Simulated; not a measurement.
# V2COS MXene monolayer in a perpendicular field

Aim: how the V2COS MXene monolayer screens a field along its normal, and what the field does to its bands. A positive field points along +c.

Method: plane-wave DFT, RPBE+U-D3(BJ), built-in PAW (set soft_1); PAW set soft_1, in the first sound run; inputs show where later runs differ.

## Step 1: Starting point

The cell holds 5 atoms: 1 S, 2 V, 1 C and 1 O. Cell: a = 3.012 Å, b = 3.012 Å, c = 41.231 Å, α = 90.0°, β = 90.0°, γ = 120.0°. Vacuum lies along c.

## Step 2: Relaxation

The starting cell is a guess, so the in-plane lattice and the atoms are relaxed first, with the slab cut off from its images along the normal.

File input.yaml:

```yaml
crystal:
  lattice:
    - [3.012152, 0.0, 0.0]
    - [-1.506076, 2.6086001521, 0.0]
    - [0.0, 0.0, 41.2306167711]
  atoms:
    - { symbol: S, position: [0.3333333333, 0.6666666667, 0.4377814695] }
    - { symbol: V, position: [0.6666666667, 0.3333333333, 0.4788412314], spin: 2.0 }
    - { symbol: C, position: [0.0, 0.0, 0.5076672597] }
    - { symbol: V, position: [0.3333333333, 0.6666666667, 0.5364932881], spin: 2.0 }
    - { symbol: O, position: [0.6666666667, 0.3333333333, 0.5622185305] }
  periodic: [true, true, false]
magnetization:
  spin_polarized: true
kpoints:
  mp_grid: { grid: [12, 12, 1] }
hamiltonian:
  xc: rpbe
  dispersion: d3bj
  hubbard: { sites: [{ species: V, l: d, u_eff: 3.0 }] }
  pseudopotentials: { kind: paw, paw: { folder: soft_1 } }
scf:
  occupations: { method: fermi_dirac, width: 0.05 }
  convergence: { dr2_threshold: 1.0e-09 }
relax:
  f_tol: 0.004
  max_steps: 90
  cell: {}
output:
  write_potential: true
  write_density: true
  volumetric_format: npy
```

Command:

```sh
$ dft run input.yaml --threads 4 --pin off --max-ram 6144MiB --backend cpu --events-out ev --progress --plain --runs-dir out
```

Numbers of over 12 decimals in the logs are rounded to 6 here.

Output:

```text
Warning: relax.cell: scf.convergence.dr2_threshold = 1e-9 eV is looser than the 2.18402065338e-10 eV advised for a relaxation that steers and ends on the stress (1e-10 eV for each atom of the cell: 5, times the square of relax.cell.stress_2d_tol = 0.05 N/m over 15.1 Å (the atoms' height at the walk's start and 5 Å past either face), 3.305e-2 GPa, over a crystal's default 0.05). What an SCF threshold leaves in a stress goes as its square root, and in the free energy as the threshold itself, and one threshold admits the most on a small cell: [figures from the program's tests cut] Set scf.convergence.dr2_threshold to 2.18402065338e-10 eV or tighter. [rest of the remark cut]
S: projections on atomic orbitals take those of the free atom [Ne] 3s2 3p4, of charge +0.00 (hamiltonian.pseudopotentials.projection_atoms); the dataset's partial waves leave at most 1.5e-7 of an orbital's norm unspanned inside its sphere
V: projections on atomic orbitals take those of the free atom [Ne] 3s2 3p6 3d3 4s2, of charge +0.00 (hamiltonian.pseudopotentials.projection_atoms); the dataset's partial waves leave at most 5.8e-7 of an orbital's norm unspanned inside its sphere
C: projections on atomic orbitals take those of the free atom [He] 2s2 2p2, of charge +0.00 (hamiltonian.pseudopotentials.projection_atoms); the dataset's partial waves leave at most 3.5e-9 of an orbital's norm unspanned inside its sphere
O: projections on atomic orbitals take those of the free atom [He] 2s2 2p4, of charge +0.00 (hamiltonian.pseudopotentials.projection_atoms); the dataset's partial waves leave at most 1.9e-8 of an orbital's norm unspanned inside its sphere
Engine: dft, aarch64-unknown-linux-gnu
Pseudopotentials: kind: paw
Pseudopotential: S, paw, valence charge 6, recommended cutoff 420 eV (normal), soft_1/S.paw
Pseudopotential: V, paw, valence charge 13, recommended cutoff 420 eV (normal), soft_1/V.paw
Pseudopotential: C, paw, valence charge 4, recommended cutoff 420 eV (normal), soft_1/C.paw
Pseudopotential: O, paw, valence charge 6, recommended cutoff 420 eV (normal), soft_1/O.paw
Functional definition: RPBE
  parameter kappa = 0.804
  parameter beta = 0.066725
  exchange = rpbe_x(kappa = kappa, mu = beta*pi^2/3)
  correlation = pbe_c(beta = beta)
Crystal: 5 atoms, lattice volume = 323.970 Å³
Basis set: ecut = 420 eV, 6113 PW (Γ), exchange–correlation on 48×48×576 points (8 copies of the dense FFT grid, shifted against one another)
Bands: 28, of which v1, the nominal top of the filled ones, is band 21 counted from 1 (20 counted from 0)
Symmetry: 6 space group operations
Space group: P3m1 (ITA 156), of the structure as read, at distance tolerance 6.9e-5 Å
Magnetic group: BNS 156.49 (UNI 1279), of the structure as read, at distance tolerance 6.9e-5 Å
k-points: 19 of 144 (time reversal used)
Non-local potential: S, projectors of the file, l = 0: 2, l = 1: 2, l = 2: 1
Non-local potential: V, projectors of the file, l = 0: 3, l = 1: 2, l = 2: 3, l = 3: 1
Non-local potential: C, projectors of the file, l = 0: 2, l = 1: 2, l = 2: 1
Non-local potential: O, projectors of the file, l = 0: 2, l = 1: 2, l = 2: 1
PAW form: soft (Blöchl's): semilocal exchange-correlation on the pseudo side does not see the compensation charge
PAW frozen core: S, regenerated for the run's functional, and the local potential with it (the file was generated under x = pbe(κ = 0.804, μ = 0.219515), c = pbe(β = 0.066725))
PAW frozen core: V, regenerated for the run's functional, and the local potential with it (the file was generated under x = pbe(κ = 0.804, μ = 0.219515), c = pbe(β = 0.066725))
PAW frozen core: C, regenerated for the run's functional, and the local potential with it (the file was generated under x = pbe(κ = 0.804, μ = 0.219515), c = pbe(β = 0.066725))
PAW frozen core: O, regenerated for the run's functional, and the local potential with it (the file was generated under x = pbe(κ = 0.804, μ = 0.219515), c = pbe(β = 0.066725))
PAW one-centre angular grid: S, 110 points (default); XC on 64 Gauss nodes
PAW one-centre angular grid: V, 590 points (default); XC on 64 Gauss nodes
PAW one-centre angular grid: C, 110 points (default); XC on 64 Gauss nodes
PAW one-centre angular grid: O, 110 points (default); XC on 64 Gauss nodes
Initial density: superposition of atomic densities (neutral atoms: chi_scale 0, normalization atom)
Starting moments: Σ|m| = 4 μB on 2 of 5 sites
Initial wavefunctions: pseudopotential atomic-orbital guess
Functional: x = rpbe, c = pbe(β = 0.066725)
SCF iter   1: F=—  HF=-7568.903828 eV  |F-HF|=—  |Δ(HF+E_count)|=         —  Δρ=5.00e-2 (↑5.00e-2 ↓3.45e-2)  dr2=2.70e1  dr2_m=1.03e0  M=1.989 μB ∫|m|=2.753 μB  β_m=0.30  ethr=3.10e-3  ⟨swp⟩=16.4  Hψ=8781  notcnv=0
preconditioner: auto → none  [metal: Δε(μ)=0.032 eV  Ē_g=9.367 eV  σ=0.050 eV  W_gap=0.16  n_scr=24 (ndim 8)  ℏωp=10.5 eV  f_vac=0.786  D(μ)=3.96/eV (n_scr^D=18)  sad-step TF]
SCF iter   2: F=—  HF=-7564.805682 eV  |F-HF|=—  |Δ(HF+E_count)|=    4.10e0  Δρ=2.36e-2 (↑2.36e-2 ↓1.43e-2)  dr2=2.67e1  dr2_m=3.13e-1  M=2.904 μB ∫|m|=3.872 μB  β_m=0.30  ethr=3.10e-3  ⟨swp⟩=4.9  Hψ=3371  notcnv=0  defer=28
SCF iter   3: F=—  HF=-7612.094261 eV  |F-HF|=—  |Δ(HF+E_count)|=    4.73e1  Δρ=1.24e-1 (↑1.24e-1 ↓1.06e-1)  dr2=3.41e3  dr2_m=2.01e0  M=1.475 μB ∫|m|=1.937 μB  β_m=0.30  ethr=3.10e-3  ⟨swp⟩=21.7  Hψ=11777  notcnv=0  defer=121
SCF iter   4: F=—  HF=-7565.582843 eV  |F-HF|=—  |Δ(HF+E_count)|=    4.65e1  Δρ=2.37e-2 (↑2.37e-2 ↓1.77e-2)  dr2=9.81e0  dr2_m=1.79e-1  M=1.726 μB ∫|m|=2.604 μB  β_m=0.30  ethr=3.10e-3  ⟨swp⟩=11.2  Hψ=7456  notcnv=0  defer=40
SCF iter   5: F=—  HF=-7564.543463 eV  |F-HF|=—  |Δ(HF+E_count)|=    1.04e0  Δρ=1.99e-2 (↑1.99e-2 ↓9.18e-3)  dr2=6.82e0  dr2_m=1.54e-1  M=1.874 μB ∫|m|=2.861 μB  β_m=0.30  ethr=3.10e-3  ⟨swp⟩=6.6  Hψ=3081  notcnv=0  defer=35
SCF iter   6: F=—  HF=-7564.493967 eV  |F-HF|=—  |Δ(HF+E_count)|=   4.95e-2  Δρ=2.25e-2 (↑2.25e-2 ↓6.73e-3)  dr2=6.67e0  dr2_m=3.16e-1  M=1.917 μB ∫|m|=2.884 μB  β_m=0.30  ethr=3.10e-3  ⟨swp⟩=6.4  Hψ=2799  notcnv=0  defer=50
SCF iter   7: F=—  HF=-7564.374950 eV  |F-HF|=—  |Δ(HF+E_count)|=   1.19e-1  Δρ=8.22e-3 (↑8.22e-3 ↓3.65e-3)  dr2=1.85e0  dr2_m=5.71e-2  M=1.993 μB ∫|m|=3.040 μB  β_m=0.30  ethr=3.10e-3  ⟨swp⟩=5.1  Hψ=1990  notcnv=0  defer=31
SCF iter   8: F=—  HF=-7564.390005 eV  |F-HF|=—  |Δ(HF+E_count)|=   1.51e-2  Δρ=3.30e-3 (↑3.30e-3 ↓2.27e-3)  dr2=4.09e-1  dr2_m=1.66e-2  M=1.955 μB ∫|m|=3.047 μB  β_m=0.30  ethr=3.10e-3  ⟨swp⟩=3.4  Hψ=1704  notcnv=0  defer=31
Mixer restart at iter 8: flushing history
[...]
preconditioner: auto → none  [metal: Δε(μ)=0.011 eV  Ē_g=8.561 eV  σ=0.050 eV  W_gap=0.06  n_scr=24 (ndim 8)  ℏωp=11.0 eV  f_vac=0.799  D(μ)=1.71/eV (n_scr^D=12)]
SCF iter   2: F=—  HF=-7565.254901 eV  |F-HF|=—  |Δ(HF+E_count)|=         —  Δρ=1.38e-3 (↑1.38e-3 ↓1.02e-3)  dr2=2.19e-2  dr2_m=7.95e-4  M=0.274 μB ∫|m|=1.693 μB  ethr=2.38e-6  ⟨swp⟩=1.4  Hψ=21318  notcnv=0
SCF iter   3: F=—  HF=-7565.276050 eV  |F-HF|=—  |Δ(HF+E_count)|=   2.11e-2  Δρ=2.40e-4 (↑2.40e-4 ↓1.78e-4)  dr2=1.27e-3  dr2_m=3.69e-5  M=0.323 μB ∫|m|=1.819 μB  ethr=2.38e-6  ⟨swp⟩=1.2  Hψ=9737  notcnv=0
SCF iter   4: F=—  HF=-7565.276542 eV  |F-HF|=—  |Δ(HF+E_count)|=   4.92e-4  Δρ=6.54e-5 (↑6.54e-5 ↓5.67e-5)  dr2=8.29e-5  dr2_m=1.46e-6  M=0.323 μB ∫|m|=1.823 μB  ethr=2.38e-6  ⟨swp⟩=1.5  Hψ=5380  notcnv=0
SCF iter   5: F=—  HF=-7565.276576 eV  |F-HF|=—  |Δ(HF+E_count)|=   3.48e-5  Δρ=1.67e-5 (↑1.67e-5 ↓1.54e-5)  dr2=1.40e-5  dr2_m=1.35e-7  M=0.322 μB ∫|m|=1.824 μB  ethr=1.97e-7  ⟨swp⟩=1.1  Hψ=7442  notcnv=0
SCF iter   6: F=—  HF=-7565.276579 eV  |F-HF|=—  |Δ(HF+E_count)|=   2.62e-6  Δρ=1.03e-5 (↑1.03e-5 ↓9.06e-6)  dr2=4.35e-6  dr2_m=1.34e-8  M=0.321 μB ∫|m|=1.823 μB  ethr=3.34e-8  ⟨swp⟩=1.6  Hψ=6305  notcnv=0
SCF iter   7: F=—  HF=-7565.276579 eV  |F-HF|=—  |Δ(HF+E_count)|=   1.40e-7  Δρ=1.56e-6 (↑1.42e-6 ↓1.56e-6)  dr2=9.55e-8  dr2_m=9.93e-10  M=0.321 μB ∫|m|=1.823 μB  ethr=1.04e-8  ⟨swp⟩=1.2  Hψ=5233  notcnv=0
SCF iter   8: F=—  HF=-7565.276579 eV  |F-HF|=—  |Δ(HF+E_count)|=   5.19e-8  Δρ=5.91e-7 (↑5.14e-7 ↓5.91e-7)  dr2=6.15e-9  dr2_m=2.58e-10  M=0.321 μB ∫|m|=1.823 μB  ethr=2.27e-10  ⟨swp⟩=1.4  Hψ=7915  notcnv=0
SCF iter   9: F=—  HF=-7565.276579 eV  |F-HF|=—  |Δ(HF+E_count)|=   3.56e-9  Δρ=1.43e-7 (↑1.43e-7 ↓1.14e-7)  dr2=3.89e-10  dr2_m=8.72e-12  M=0.321 μB ∫|m|=1.823 μB  ethr=2.38e-12  ⟨swp⟩=2.2  Hψ=9186  notcnv=0
SCF iter  10: F=-7565.276579 eV  HF=-7565.276579 eV  |F-HF|=2.62e-10  |Δ(HF+E_count)|=  2.36e-10  Δρ=6.64e-8 (↑6.64e-8 ↓5.83e-8)  dr2=9.55e-11  dr2_m=5.79e-13  M=0.321 μB ∫|m|=1.823 μB  ethr=1.00e-12  ⟨swp⟩=1.0  Hψ=8096  notcnv=0
SCF iter  11: F=-7565.276579 eV  HF=-7565.276579 eV  |F-HF|=8.37e-11  |Δ(HF+E_count)|=  1.09e-10  Δρ=6.63e-8 (↑6.63e-8 ↓5.82e-8)  dr2=9.56e-11  dr2_m=5.80e-13  M=0.321 μB ∫|m|=1.823 μB  ethr=1.00e-12  ⟨swp⟩=1.0  Hψ=8094  notcnv=0
SCF 2 converged in 11 iterations: F = -7565.276579 eV  dr2 = 9.56e-11
Initial wavefunctions: those read from a saved state, or passed on in memory by an earlier step or the calling program
iter 1 solved again at ethr=1.00e-12 eV; its pass at ethr=2.38e-6 eV (dr2=3.29e-11 eV) is discarded
SCF iter   1: F=—  HF=-7565.276579 eV  |F-HF|=—  |Δ(HF+E_count)|=         —  Δρ=4.81e-8 (↑4.81e-8 ↓4.01e-8)  dr2=3.32e-11  dr2_m=3.05e-12  M=0.321 μB ∫|m|=1.823 μB  ethr=1.00e-12  ⟨swp⟩=1.7  Hψ=22609  notcnv=0
SCF iter   2: F=—  HF=-7565.276583 eV  |F-HF|=—  |Δ(HF+E_count)|=   4.40e-6  Δρ=5.57e-5 (↑5.57e-5 ↓5.08e-5)  dr2=1.17e-4  dr2_m=8.15e-7  M=0.321 μB ∫|m|=1.823 μB  ethr=2.38e-6  ⟨swp⟩=1.0  Hψ=15284  notcnv=0
SCF iter   3: F=—  HF=-7565.276579 eV  |F-HF|=—  |Δ(HF+E_count)|=   4.47e-6  Δρ=9.76e-6 (↑9.76e-6 ↓7.65e-6)  dr2=1.94e-6  dr2_m=2.09e-8  M=0.321 μB ∫|m|=1.823 μB  ethr=2.98e-7  ⟨swp⟩=1.0  Hψ=5202  notcnv=0
SCF iter   4: F=—  HF=-7565.276579 eV  |F-HF|=—  |Δ(HF+E_count)|=   5.46e-8  Δρ=1.22e-6 (↑1.22e-6 ↓9.00e-7)  dr2=2.63e-8  dr2_m=5.83e-10  M=0.321 μB ∫|m|=1.823 μB  ethr=5.14e-9  ⟨swp⟩=1.0  Hψ=5166  notcnv=0
SCF iter   5: F=—  HF=-7565.276579 eV  |F-HF|=—  |Δ(HF+E_count)|=   1.49e-8  Δρ=2.14e-7 (↑2.14e-7 ↓1.97e-7)  dr2=1.01e-9  dr2_m=2.80e-11  M=0.321 μB ∫|m|=1.823 μB  ethr=7.13e-11  ⟨swp⟩=1.8  Hψ=6332  notcnv=0
SCF iter   6: F=-7565.276579 eV  HF=-7565.276579 eV  |F-HF|=3.46e-10  |Δ(HF+E_count)|=  3.01e-10  Δρ=8.36e-8 (↑8.36e-8 ↓5.65e-8)  dr2=2.62e-10  dr2_m=1.86e-12  M=0.321 μB ∫|m|=1.823 μB  ethr=2.38e-12  ⟨swp⟩=1.6  Hψ=7472  notcnv=0
a single-point calculation of the run's input, under the relaxation's own `scf.mixing.negative_modes` where the relaxation goes by `scf.lower_state_search: light` itself or types `scf.max_iter`, was made at the relaxed geometry, from the atoms, in 65 SCF iterations in all. It converged +0.0 meV from the relaxation's final energy, with moments (0.07, -0.48, -0.05, 0.74, -0.03 Bohr magnetons, atom by atom), which does not count as lower, and the relaxation's result stands. No further magnetic order was relaxed to its end, and one can end lower (see `relax.adjacent_minimum`).
SCF converged after 8 iterations
Magnetization: 0.3213 μB (21.1606 up, 20.8394 down)
Absolute magnetization: 1.8237 μB (∫|ρ↑−ρ↓|, with the PAW one-centre terms)
Spin contamination: 0.4954 ħ² per cell (⟨S²⟩ above its minimum at these occupations)
Per-site moments (μB) at R_I (Å): [(0.067957, 0.952089), (-0.480881, 0.816542), (-0.045114, 0.816542), (0.741231, 0.800944), (-0.033615, 0.800944)]
Free energy (F): -7565.276579 eV
Harris-Foulkes:  -7565.276579 eV  (|F-HF|=2.40e-10)
Internal energy: -7565.264363 eV  (E = F + TS)
E sigma→0 (E₀):  -7565.270471 eV
Entropy (-TS):   -0.012216 eV (-2.443 meV/atom)
Fermi energy:    -5.803300 eV
--- Per-component energies (eV) ---
  E_band       = -1137.768182
  E_kinetic    = 962.540824
  E_local      = -190797.750291  (includes V_loc(G=0)·N_el)
  E_nonlocal   = 266.266915
  E_hartree    = 94720.103504
  E_xc         = -443.467184
  E_vxc        = -529.987168  (∫ρ·V_xc dr)
  E_hubbard    = 6.538020  (on-site DFT+U / exact-exchange correction)
  E_vhub       = 1.985867  (the Hubbard potential's part of the band-sum identity)
  E_paw        = -3135.286517  (= ΣΔE_a)
  E_vpaw       = -481.034173  (= ΣTr[D̂ρ^β])
  E_aug_tail   = 0.002812  (compensation charges beyond the density's cutoff)
  E_ewald      = 90865.006963
  E_disp       = -9.043424  (pairwise vdW)
  E_core_change = -0.175987  (= ΣΔE_core)
  E_smearing   = -0.012216  (= −TS)
  E_closure    = -0.000000  (closes the sum)
  Σ components = -7565.276579   (vs F -7565.276579, Δ=0.00e0)
--- Forces (eV/Å), atoms counted from 1 ---
  atom   1  S     -0.00000000     0.00000000    -0.00075318
  atom   2  V      0.00000000     0.00000000     0.00018284
  atom   3  C      0.00000000     0.00000000     0.00080879
  atom   4  V      0.00000000     0.00000000    -0.00041004
  atom   5  O      0.00000000     0.00000000     0.00017625
  max |Σ_I F_I| component: 4.65e-6 eV/Å
--- 2D stress c σ (N/m, compression-positive) ---
       -0.002892      -0.000000       0.000000
        0.000000      -0.002892      -0.000000
        0.000000      -0.000000      -0.000000
  P = ½ c Tr σ = -0.0029 N/m
--- Band table (eV; the first three rows and the last of 38) ---
  k-point 0 ↑: bands = [... 17 lower, -8.0766, -7.1077, -7.1077, -5.3504, -5.1012, -5.1012, -4.6805, -4.6805, ... 3 higher]
  k-point 1 ↑: bands = [... 17 lower, -7.8713, -7.1845, -7.0949, -5.9245, -5.3646, -5.0615, -4.4795, -4.3712, ... 3 higher]
  k-point 2 ↑: bands = [... 17 lower, -8.2889, -7.4764, -7.0215, -6.6057, -5.6731, -5.0330, -4.3677, -3.9375, ... 3 higher]
  k-point 18 ↓: bands = [... 17 lower, -9.6711, -9.2910, -9.1567, -5.4574, -4.8963, -4.6949, -4.0338, -3.3942, ... 3 higher]
  the weakly bound empty levels are not read free of the cell's end (hubbard_term)
--- Relaxed structure (9 steps of the walk, 9 accepted, 2 SCFs on fresh bases) ---
  F+E_penalty+E_count = -7565.27657893 eV   max|allowed force component| = 8.079e-4 eV/Å   (the final SCF, on the basis selected at the relaxed cell)
  cell:  # Å, volume = 293.8486 Å³
    - [2.868710, 0, 0]
    - [-1.434355, 2.484375, 0]
    - [0, 0, 41.2306167711]
  atoms:
    - { symbol: S, position: [0.333333, 0.666667, 0.441075] }
    - { symbol: V, position: [0.666667, 0.333333, 0.480064] }
    - { symbol: C, position: [-1.327327746937372e-18, 0, 0.506357] }
    - { symbol: V, position: [0.333333, 0.666667, 0.535463] }
    - { symbol: O, position: [0.666667, 0.333333, 0.560042] }
```

The job ended after 11 min (4 threads of Arm Neoverse V1, shared host; peak memory 1.9 GiB).

The steps of the relaxation:

```tsv
step	energy less that of the first step (eV)	largest force component (eV/Å)	volume (Å³)
1	0.0000	2.0263	323.97
2	-0.6551	0.4644	312.70
3	-0.7516	0.8543	287.89
4	-0.7974	0.6024	294.12
5	-0.8054	0.0699	294.38
6	-0.8057	0.0205	294.20
7	-0.8057	0.0066	294.15
8	-0.8058	0.0008	294.12
9*	-0.7965	0.0027	294.12
10	-0.7967	0.0008	293.85
11*	-0.7965	0.0008	293.85
11*	-0.7965	0.0008	293.85
```

Relaxation steps marked * repeat the geometry before them on a plane-wave basis chosen anew for their cell, so energy and pressure can jump there.

```tsv
cell as run	before	after	change
a (Å)	3.012	2.869	-4.8 %
b (Å)	3.012	2.869	-4.8 %
```

The atoms that moved most (Å, along periodic axes as changes of fractional coordinates times the final cell, across vacuum about the mean position):

```tsv
atom	dx	dy	dz	length
S1	0.000	0.000	0.136	0.136
O5	0.000	0.000	-0.090	0.090
C3	0.000	0.000	-0.054	0.054
V2	0.000	0.000	0.050	0.050
V4	0.000	0.000	-0.042	0.042
```

The relaxed structure:

```xyz
5
Lattice="2.8687 0.0000 0.0000 -1.4344 2.4844 0.0000 0.0000 0.0000 41.2306" Properties=species:S:1:pos:R:3
S     0.0000    1.6563   18.1858
V     1.4344    0.8281   19.7933
C     0.0000    0.0000   20.8774
V     0.0000    1.6563   22.0775
O     1.4344    0.8281   23.0909
```

Numbers from this step:

```yaml
energy_at_zero_smearing: -7565.2705 eV
total_moment: 0.3213 μB
site_moments: 0.06796, -0.4809, -0.04511, 0.7412, -0.03361 μB
```

Site moment by atom:

```tsv
atom	site moment (μB)
S1	0.068
V2	-0.481
C3	-0.045
V4	0.741
O5	-0.034
```

The lattice constant a goes from 3.012 to 2.869 Å.

(Continued in part 2 of 4.)

[Logs are printed without paths, hosts, clocks, repeated set-up lines and the standing remarks that a program may print on its own settings, such as how far it seeks lower states.]

[Hosts, paths, dates, database ids (printed as entryN), source tags and the programs' standing remarks are cut or masked in the printed files.]

[Maps of the electrostatic potential energy from the program leave out the sawtooth potential of an applied field or a dipole correction, so their vacuum need not be flat; planar profiles and work functions include it.]
